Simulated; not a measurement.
# Graphene on SnS2: bands of a van der Waals stack

On which sheet do the band edges of graphene on SnS2 lie? Spin–orbit coupling is left out of the bands unless a step names it.

Main program and level: unnamed code; DFT, PBEsol, plane-wave PAW, default files, scalar-relativistic.

## 1. The structure

The cell holds 30 atoms: 18 C, 8 S and 4 Sn. Its edges and angles: a = 7.360 Å, b = 7.360 Å, c = 20.272 Å, α = 90.0°, β = 90.0°, γ = 120.0°. It derives from C and SnS2. How the cell was made: stack; lower: SnS2; upper: graphene; cells lower: 4; cells upper: 9; strain percent: 0.11. Regions: upper, 18 atoms (18 C); lower, 12 atoms (8 S and 4 Sn). Vacuum lies along c.

## 2. Relaxing the atoms

Levels and vacuum steps follow bond lengths, so the atoms are relaxed first. A dipole correction cancels the field between unlike faces. A dispersion term is on, which sets the spacing of the sheets.

Input file input.yaml:

```yaml
crystal:
  lattice:
    - [7.35984688, 0.0, 0.0]
    - [-3.67992344, 6.373814366, 0.0]
    - [0.0, 0.0, 20.272064295]
  atoms:
    - { symbol: C, position: [0.11111, 0.22222, 0.654697228] }
    - { symbol: C, position: [0.11111, 0.555553333, 0.654697228] }
    - { symbol: C, position: [0.11111, 0.888886667, 0.654697228] }
    - { symbol: C, position: [0.444443333, 0.22222, 0.654697228] }
    - { symbol: C, position: [0.444443333, 0.555553333, 0.654697228] }
    - { symbol: C, position: [0.444443333, 0.888886667, 0.654697228] }
    - { symbol: C, position: [0.777776667, 0.22222, 0.654697228] }
    - { symbol: C, position: [0.777776667, 0.555553333, 0.654697228] }
    - { symbol: C, position: [0.777776667, 0.888886667, 0.654697228] }
    - { symbol: C, position: [0.222223333, 0.111113333, 0.654697228] }
    - { symbol: C, position: [0.222223333, 0.444446667, 0.654697228] }
    - { symbol: C, position: [0.222223333, 0.77778, 0.654697228] }
    - { symbol: C, position: [0.555556667, 0.111113333, 0.654697228] }
    - { symbol: C, position: [0.555556667, 0.444446667, 0.654697228] }
    - { symbol: C, position: [0.555556667, 0.77778, 0.654697228] }
    - { symbol: C, position: [0.88889, 0.111113333, 0.654697228] }
    - { symbol: C, position: [0.88889, 0.444446667, 0.654697228] }
    - { symbol: C, position: [0.88889, 0.77778, 0.654697228] }
    - { symbol: S, position: [0.333333334, 0.166666666, 0.489445187] }
    - { symbol: S, position: [0.333333334, 0.666666666, 0.489445187] }
    - { symbol: S, position: [0.833333334, 0.166666666, 0.489445187] }
    - { symbol: S, position: [0.833333334, 0.666666666, 0.489445187] }
    - { symbol: Sn, position: [0.166666666, 0.333333334, 0.417382565] }
    - { symbol: Sn, position: [0.166666666, 0.833333334, 0.417382565] }
    - { symbol: Sn, position: [0.666666666, 0.333333334, 0.417382565] }
    - { symbol: Sn, position: [0.666666666, 0.833333334, 0.417382565] }
    - { symbol: S, position: [0.0, 0.0, 0.345302772] }
    - { symbol: S, position: [0.0, 0.5, 0.345302772] }
    - { symbol: S, position: [0.5, 0.0, 0.345302772] }
    - { symbol: S, position: [0.5, 0.5, 0.345302772] }
kpoints:
  mp_grid: { grid: [3, 3, 1] }
scf:
  occupations: { method: fermi_dirac, width: 0.05 }
  n_extra_bands: 22
hamiltonian:
  xc: pbesol
  pseudopotentials: { kind: paw }
  dispersion: d3bj
output:
  forces: true
  write_potential: true
  volumetric_format: []
efield:
  axis: 3
  dipole_correction: true
relax:
  f_tol: 0.03
  max_steps: 45
```

On the command line:

```console
dft run input.yaml --threads 4 --pin off --max-ram 20480MiB --backend cpu --events-out ev --progress --plain --runs-dir out
```

Numbers of over 12 decimals in the logs are rounded to 6 here.

What it wrote:

```text
Warning: the atoms were moved onto the symmetric positions of the space group found under crystal.symmetry.tolerance 1.0e-5 (fractional; no operation is sought that the atoms, as they stand in a round, miss by more than twice it, and no atom is moved by as much as it), and the run uses the moved positions. Before a round's move an operation carried an atom to 2.45e-5 Å from where it should land, the largest such dist [...]
scf.n_extra_bands = 22 over 88 filled bands (N_el = 176.0): the run solves 110 bands
Engine: dft, aarch64-unknown-linux-gnu
Pseudopotentials: kind: paw
Pseudopotential: C, paw, valence charge 4, recommended cutoff 420 eV (normal), C.paw
Pseudopotential: S, paw, valence charge 6, recommended cutoff 420 eV (normal), S.paw
Pseudopotential: Sn, paw, valence charge 14, recommended cutoff 420 eV (normal), Sn.paw
Functional definition: PBEsol
  exchange = pbesol_x
  correlation = pbesol_c
Crystal: 30 atoms, lattice volume = 950.969 Å³
Basis set: ecut = 420 eV, 18583 PW (Γ), exchange–correlation on 100×100×288 points (8 copies of the dense FFT grid, shifted against one another)
Bands: 110, of which v1, the nominal top of the filled ones, is band 88 counted from 1 (87 counted from 0)
Symmetry: 6 space group operations
Space group: P3m1 (ITA 156), of the structure as read, at distance tolerance 9.8e-5 Å
k-points: 3 of 9 (time reversal used)
Non-local potential: C, projectors of the file, l = 0: 2, l = 1: 2, l = 2: 1
Non-local potential: S, projectors of the file, l = 0: 2, l = 1: 2, l = 2: 2
Non-local potential: Sn, projectors of the file, l = 0: 2, l = 1: 2, l = 2: 2, l = 3: 2
PAW form: soft (Blöchl's): semilocal exchange-correlation on the pseudo side does not see the compensation charge
PAW frozen core: C, regenerated for the run's functional, and the local potential with it (the file was generated under x = pbe(κ = 0.804, μ = 0.219515), c = pbe(β = 0.066725))
PAW frozen core: S, regenerated for the run's functional, and the local potential with it (the file was generated under x = pbe(κ = 0.804, μ = 0.219515), c = pbe(β = 0.066725))
PAW frozen core: Sn, regenerated for the run's functional, and the local potential with it (the file was generated under x = pbe(κ = 0.804, μ = 0.219515), c = pbe(β = 0.066725))
PAW one-centre angular grid: C, 110 points (default); XC on 64 Gauss nodes
PAW one-centre angular grid: S, 110 points (default); XC on 64 Gauss nodes
PAW one-centre angular grid: Sn, 590 points (default); XC on 64 Gauss nodes
Initial density: superposition of atomic densities (neutral atoms: chi_scale 0, normalization atom), corrected by the library's trained network
Initial wavefunctions: pseudopotential atomic-orbital guess
Functional: x = pbesol(κ = 0.804, μ = 0.123457), c = pbesol(β = 0.046)
SCF iter   1: F=—  HF=-35327.558512 eV  |F-HF|=—  |Δ(HF+E_count)|=         —  Δρ=3.55e-3  dr2=3.53e-1  ethr=1.77e-3  p=0.375 e·Å  D=7.14e-2 V/Å  ΔV_dip=-1.45 eV  dr2_dipole=1.13e-1  V_vac-E_F(+/−)=4.16/5.61 eV  ⟨swp⟩=7.7  Hψ=1538  notcnv=0  defer=18
efield: sawtooth ramp at fractional position 0.9500 (placed from the atoms, in the widest stretch of the axis that holds none; the zero of the levels goes with the place), width 0.1000; the density the first Hamiltonian is built on has a dipole p = 0.375 e·Å; the dipole correction subtracts the counter field D = 7.14e-2 V/Å, which shifts the + side's vacuum level by -1.45 eV against the − side's; the planar-averaged density in the ramp window peaks in size at 1.4e-4 e/Å³
preconditioner: auto → LDOS  [metal: Δε(μ)=0.001 eV  Ē_g=14.385 eV  σ=0.050 eV  W_gap=0.00  n_scr=138 (ndim 8)  ℏωp=16.0 eV  f_vac=0.524  D(μ)=4.47/eV (n_scr^D=4)  β→1.0]
SCF iter   2: F=—  HF=-35328.036051 eV  |F-HF|=—  |Δ(HF+E_count)|=   4.78e-1  Δρ=5.62e-3  dr2=2.87e0  ethr=2.01e-4  p=-0.107 e·Å  D=-2.04e-2 V/Å  ΔV_dip=0.41 eV  dr2_dipole=1.41e0  V_vac-E_F(+/−)=5.18/4.77 eV  ⟨swp⟩=5.0  Hψ=819  notcnv=0  defer=40  recentre
SCF iter   3: F=—  HF=-35327.475358 eV  |F-HF|=—  |Δ(HF+E_count)|=   5.61e-1  Δρ=1.69e-3  dr2=3.25e-2  ethr=2.01e-4  p=0.271 e·Å  D=5.16e-2 V/Å  ΔV_dip=-1.05 eV  dr2_dipole=2.23e-4  V_vac-E_F(+/−)=4.31/5.36 eV  ⟨swp⟩=4.3  Hψ=645  notcnv=0  defer=29
SCF iter   4: F=—  HF=-35327.472201 eV  |F-HF|=—  |Δ(HF+E_count)|=   3.16e-3  Δρ=7.04e-4  dr2=1.44e-2  ethr=1.84e-5  p=0.265 e·Å  D=5.04e-2 V/Å  ΔV_dip=-1.02 eV  dr2_dipole=6.18e-3  V_vac-E_F(+/−)=4.32/5.34 eV  ⟨swp⟩=2.0  Hψ=543  notcnv=0  defer=29
SCF iter   5: F=—  HF=-35327.474525 eV  |F-HF|=—  |Δ(HF+E_count)|=   2.32e-3  Δρ=3.63e-4  dr2=2.45e-2  ethr=8.19e-6  p=0.291 e·Å  D=5.54e-2 V/Å  ΔV_dip=-1.12 eV  dr2_dipole=1.22e-2  V_vac-E_F(+/−)=4.29/5.41 eV  ⟨swp⟩=2.3  Hψ=340  notcnv=0  defer=29
SCF iter   6: F=—  HF=-35327.472936 eV  |F-HF|=—  |Δ(HF+E_count)|=   1.59e-3  Δρ=1.50e-4  dr2=1.81e-3  ethr=8.19e-6  p=0.272 e·Å  D=5.18e-2 V/Å  ΔV_dip=-1.05 eV  dr2_dipole=7.09e-4  V_vac-E_F(+/−)=4.31/5.37 eV  ⟨swp⟩=1.3  Hψ=311  notcnv=0  defer=29
SCF iter   7: F=—  HF=-35327.472947 eV  |F-HF|=—  |Δ(HF+E_count)|=   1.12e-5  Δρ=3.13e-5  dr2=2.58e-5  ethr=1.03e-6  p=0.274 e·Å  D=5.22e-2 V/Å  ΔV_dip=-1.06 eV  dr2_dipole=1.05e-5  V_vac-E_F(+/−)=4.31/5.37 eV  ⟨swp⟩=2.0  Hψ=391  notcnv=0  defer=29
SCF iter   8: F=-35327.472951 eV  HF=-35327.472950 eV  |F-HF|=1.42e-6  |Δ(HF+E_count)|=   2.76e-6  Δρ=7.55e-6  dr2=8.60e-7  ethr=1.28e-8  p=0.275 e·Å  D=5.23e-2 V/Å  ΔV_dip=-1.06 eV  dr2_dipole=1.05e-7  V_vac-E_F(+/−)=4.31/5.37 eV  ⟨swp⟩=12.7  Hψ=2970  notcnv=0
SCF 1 converged in 8 iterations: F = -35327.472951 eV  dr2 = 8.60e-7
  greatest PAW one-centre occupation: 0.994 electrons in one spin orbital (limit 2), on the Sn atom at site 22 (counted from 0), in its partial waves of l = 2
relax step   1: F+E_penalty+E_count = -35327.47295144 eV  Δ(F+E_penalty+E_count) = +0.000e0 eV  max|allowed force component| = 7.330e-2 eV/Å  Δτ_max = 0.0000 Å  (8 SCF iters, dr2 threshold 2.25e-5 eV, accepted)
Initial density: handed on by an earlier stage of this run
Initial wavefunctions: those handed on with the density
iter 1 solved again at ethr=7.81e-4 eV; its pass at ethr=3.10e-3 eV (dr2=1.37e0 eV) is discarded
SCF iter   1: F=—  HF=-35327.880988 eV  |F-HF|=—  |Δ(HF+E_count)|=         —  Δρ=1.38e-2  dr2=1.42e0  ethr=7.81e-4  p=0.275 e·Å  D=5.23e-2 V/Å  ΔV_dip=-1.06 eV  dr2_dipole=1.98e-3  V_vac-E_F(+/−)=4.32/5.38 eV  ⟨swp⟩=1.0  Hψ=1522  notcnv=0  defer=23
[...]
SCF iter   3: F=—  HF=-35327.480850 eV  |F-HF|=—  |Δ(HF+E_count)|=   1.01e-2  Δρ=1.73e-4  dr2=2.56e-4  ethr=2.55e-5  p=0.271 e·Å  D=5.15e-2 V/Å  ΔV_dip=-1.04 eV  dr2_dipole=3.14e-5  V_vac-E_F(+/−)=4.31/5.36 eV  ⟨swp⟩=2.0  Hψ=475  notcnv=0  defer=29
SCF iter   4: F=—  HF=-35327.480835 eV  |F-HF|=—  |Δ(HF+E_count)|=   1.55e-5  Δρ=5.92e-5  dr2=1.01e-4  ethr=1.46e-7  p=0.268 e·Å  D=5.11e-2 V/Å  ΔV_dip=-1.04 eV  dr2_dipole=2.29e-5  V_vac-E_F(+/−)=4.32/5.35 eV  ⟨swp⟩=2.7  Hψ=522  notcnv=0  defer=29
SCF iter   5: F=—  HF=-35327.480830 eV  |F-HF|=—  |Δ(HF+E_count)|=   4.86e-6  Δρ=9.88e-6  dr2=1.10e-6  ethr=5.76e-8  p=0.269 e·Å  D=5.12e-2 V/Å  ΔV_dip=-1.04 eV  dr2_dipole=9.46e-8  V_vac-E_F(+/−)=4.32/5.36 eV  ⟨swp⟩=2.0  Hψ=433  notcnv=0  defer=29
SCF iter   6: F=—  HF=-35327.480975 eV  |F-HF|=—  |Δ(HF+E_count)|=   1.46e-4  Δρ=4.01e-6  dr2=2.88e-7  ethr=5.68e-11  p=0.269 e·Å  D=5.12e-2 V/Å  ΔV_dip=-1.04 eV  dr2_dipole=1.26e-8  V_vac-E_F(+/−)=4.32/5.36 eV  ⟨swp⟩=11.3  Hψ=2800  notcnv=0
SCF iter   7: F=-35327.480976 eV  HF=-35327.480976 eV  |F-HF|=1.06e-7  |Δ(HF+E_count)|=   2.61e-7  Δρ=1.30e-6  dr2=2.49e-8  ethr=5.68e-11  p=0.269 e·Å  D=5.12e-2 V/Å  ΔV_dip=-1.04 eV  dr2_dipole=6.17e-11  V_vac-E_F(+/−)=4.32/5.36 eV  ⟨swp⟩=10.0  Hψ=2551  notcnv=0
SCF 5 converged in 7 iterations: F = -35327.480976 eV  dr2 = 2.49e-8
relax step   5: F+E_penalty+E_count = -35327.48097580 eV  Δ(F+E_penalty+E_count) = -2.160e-3 eV  max|allowed force component| = 2.519e-2 eV/Å  Δτ_max = 0.0307 Å  (7 SCF iters, accepted)
NSCF: frozen V_eff on 3 k-points
the band table was solved once a step of the walk had ended and its energy, with any forces and stress, was formed, with the checks that follow a solve (1956 applications of the Hamiltonian). They found nothing against the state; the energy, forces and stress were not computed again (output.eigenvalues in the input reference)
WARN: The output density's exchange-correlation potential varies sharply where the density is thin. Do not read a vacuum level from v_tot or v_xc, or from such a field of the output density. On a cell that repeats whose density bears no net charge and no dipole along the vacuum's axis use v_es (v_loc + v_h of the components); under efield.dipole_correction with no amplitude use v_es + v_field, which holds any externa [...]
SCF converged after 7 iterations
Free energy (F): -35327.480976 eV
Harris-Foulkes:  -35327.480976 eV  (|F-HF|=1.06e-7)
Internal energy: -35327.435419 eV  (E = F + TS)
E sigma→0 (E₀):  -35327.458197 eV
Entropy (-TS):   -0.045557 eV (-1.519 meV/atom)
Fermi energy:    0.708967 eV
Dipole field:    D = 0.051193 V/Å  (p = 0.269040 e·Å, saw-weighted, corrected)
Work function:   Φ+ = 4.3189 eV   Φ− = 5.3567 eV
Levels:          The Fermi level and band energies are counted from a zero that moves with the ramp; work functions are not
--- Per-component energies (eV) ---
  E_band       = -1816.219071
  E_kinetic    = 3238.675337
  E_local      = -75455.462642  (includes V_loc(G=0)·N_el)
  E_nonlocal   = 610.468241
  E_hartree    = 36777.876242
  E_xc         = -3134.166307
  E_vxc        = -2142.067630  (∫ρ·V_xc dr)
  E_paw        = -22676.429350  (= ΣΔE_a)
  E_vpaw       = -1620.839135  (= ΣTr[D̂ρ^β])
  E_aug_tail   = 0.000161  (compensation charges beyond the density's cutoff)
  E_efield     = 0.006887  (sawtooth field / dipole correction)
  E_vefield    = -2.753644  (∫n·V_field dr)
  E_ewald      = 25313.585639
  E_disp       = -4.004389  (pairwise vdW)
  E_core_change = 2.014763  (= ΣΔE_core)
  E_smearing   = -0.045557  (= −TS)
  E_closure    = 0.000000  (closes the sum)
  Σ components = -35327.480976   (vs F -35327.480976, Δ=0.00e0)
--- Forces (eV/Å), atoms counted from 1 ---
  atom   1  C      0.00000000     0.00277692    -0.00210958
  atom   2  C     -0.00103954    -0.00060018     0.00290686
  atom   3  C      0.00240488    -0.00138846    -0.00210958
  atom   4  C      0.00017562     0.00010139    -0.00001033
  atom   5  C      0.00103954    -0.00060018     0.00290686
  atom   6  C      0.00000000     0.00120035     0.00290686
  atom   7  C     -0.00017562     0.00010139    -0.00001033
  atom   8  C      0.00000000    -0.00020278    -0.00001033
  atom   9  C     -0.00240488    -0.00138846    -0.00210958
  atom  10  C     -0.00027452    -0.00015849     0.00006310
  atom  11  C      0.00000000    -0.00152606     0.00245647
  atom  12  C     -0.00132161     0.00076303     0.00245647
  atom  13  C      0.00000000    -0.00261165    -0.00196706
  atom  14  C     -0.00226176     0.00130583    -0.00196706
  atom  15  C      0.00132161     0.00076303     0.00245647
  atom  16  C      0.00027452    -0.00015849     0.00006310
  atom  17  C      0.00226176     0.00130583    -0.00196706
  atom  18  C      0.00000000     0.00031698     0.00006310
  atom  19  S     -0.00744825    -0.00430025    -0.01197987
  atom  20  S      0.00000000     0.00000000     0.00810078
  atom  21  S      0.00744825    -0.00430025    -0.01197987
  atom  22  S      0.00000000     0.00860050    -0.01197987
  atom  23  Sn     0.00000000     0.02518534     0.01564720
  atom  24  Sn     0.02181114    -0.01259267     0.01564720
  atom  25  Sn     0.00000000     0.00000000    -0.00076371
  atom  26  Sn    -0.02181114    -0.01259267     0.01564720
  atom  27  S      0.00000000    -0.00000000     0.00943997
  atom  28  S     -0.00700865    -0.00404644    -0.01058675
  atom  29  S      0.00000000     0.00809289    -0.01058675
  atom  30  S      0.00700865    -0.00404644    -0.01058675
  max |Σ_I F_I| component: 3.72e-5 eV/Å
--- Band table (eV) ---
  k-point 0: bands = [... 84 lower, -0.9046, -0.9046, 0.7352, 0.7352, 0.7471, 0.7471, 0.7738, 0.7774, ... 18 higher]
  k-point 1: bands = [... 84 lower, -0.9650, -0.9238, -0.8875, -0.7953, 1.2663, 1.6715, 1.6721, 2.1138, ... 18 higher]
  k-point 2: bands = [... 84 lower, -1.2879, -1.0581, -1.0320, -0.9815, 1.9457, 1.9953, 2.0496, 2.0988, ... 18 higher]
--- Relaxed structure (5 steps of the walk, 3 accepted, 0 SCFs on fresh bases) ---
  F+E_penalty+E_count = -35327.48097580 eV   max|allowed force component| = 2.519e-2 eV/Å
  atoms:
    - { symbol: C, position: [0.111090, 0.222180, 0.653394] }
    - { symbol: C, position: [0.111071, 0.555536, 0.652580] }
    - { symbol: C, position: [0.111090, 0.888910, 0.653394] }
    - { symbol: C, position: [0.444439, 0.222219, 0.653608] }
    - { symbol: C, position: [0.444464, 0.555536, 0.652580] }
    - { symbol: C, position: [0.444464, 0.888929, 0.652580] }
    - { symbol: C, position: [0.777781, 0.222219, 0.653608] }
    - { symbol: C, position: [0.777781, 0.555561, 0.653608] }
    - { symbol: C, position: [0.777820, 0.888910, 0.653394] }
    - { symbol: C, position: [0.222225, 0.111113, 0.653626] }
    - { symbol: C, position: [0.222202, 0.444404, 0.652591] }
    - { symbol: C, position: [0.222202, 0.777798, 0.652591] }
    - { symbol: C, position: [0.555576, 0.111152, 0.653367] }
    - { symbol: C, position: [0.555576, 0.444424, 0.653367] }
    - { symbol: C, position: [0.555596, 0.777798, 0.652591] }
    - { symbol: C, position: [0.888887, 0.111113, 0.653626] }
    - { symbol: C, position: [0.888848, 0.444424, 0.653367] }
    - { symbol: C, position: [0.888887, 0.777775, 0.653626] }
    - { symbol: S, position: [0.333758, 0.166879, 0.491658] }
    - { symbol: S, position: [0.333333, 0.666667, 0.491643] }
    - { symbol: S, position: [0.833121, 0.166879, 0.491658] }
    - { symbol: S, position: [0.833121, 0.666242, 0.491658] }
    - { symbol: Sn, position: [0.166551, 0.333101, 0.419503] }
    - { symbol: Sn, position: [0.166551, 0.833449, 0.419503] }
    - { symbol: Sn, position: [0.666667, 0.333333, 0.419389] }
    - { symbol: Sn, position: [0.666899, 0.833449, 0.419503] }
    - { symbol: S, position: [4.8423867889754355e-19, 0, 0.347662] }
    - { symbol: S, position: [0.000147109, 0.500074, 0.347799] }
    - { symbol: S, position: [0.499926, -0.000147109, 0.347799] }
    - { symbol: S, position: [0.499926, 0.500074, 0.347799] }
```

Run time: 51 s. Hardware: 4 threads of Arm Neoverse V1, shared host; peak memory 1.8 GiB.

The steps of the relaxation:

| step | energy less that of the first step (eV) | largest force component (eV/Å) |
| --- | --- | --- |
| 1 | 0.0000 | 0.0733 |
| 2 | 0.0167 | 0.1429 |
| 3 | 0.0014 | 0.2299 |
| 4 | -0.0059 | 0.0125 |
| 5 | -0.0080 | 0.0252 |

Relaxation steps 2, 3 were tried and not accepted.

Forces are held to the 6 operations that the run works with; a distortion that breaks them can't arise in this run.

The atoms that moved most (Å):

| atom | dx | dy | dz | length |
| --- | --- | --- | --- | --- |
| S30 | -0.001 | 0.000 | 0.051 | 0.051 |
| S28 | 0.001 | 0.000 | 0.051 | 0.051 |
| S29 | 0.000 | -0.001 | 0.051 | 0.051 |
| S27 | 0.000 | 0.000 | 0.048 | 0.048 |
| S21 | -0.002 | 0.001 | 0.045 | 0.045 |
| S22 | 0.000 | -0.003 | 0.045 | 0.045 |
| S19 | 0.002 | 0.001 | 0.045 | 0.045 |
| S20 | 0.000 | 0.000 | 0.045 | 0.045 |

This step gave:

```yaml
free_energy: -35327.4810 eV
energy_at_zero_smearing: -35327.4582 eV
smearing_term_ts: 0.04556 eV
fermi_energy: 0.7090 eV
symmetry_operations: 6
work_function_upper_face: 4.319 eV
work_function_lower_face: 5.357 eV
```

The relaxation ends 0.3 meV an atom lower, with a largest force component of 0.025 eV/Å.

[end of part 1 of 4]

[Logs are printed without paths, hosts, clocks, repeated set-up lines and the standing remarks that a program may print on its own settings, such as how far it seeks lower states.]

[Hosts, paths, dates, database ids (printed as entryN), source tags and the programs' standing remarks are cut or masked in the printed files.]

[Maps of the electrostatic potential energy from the program leave out the sawtooth potential of an applied field or a dipole correction, so their vacuum need not be flat; work functions include it.]
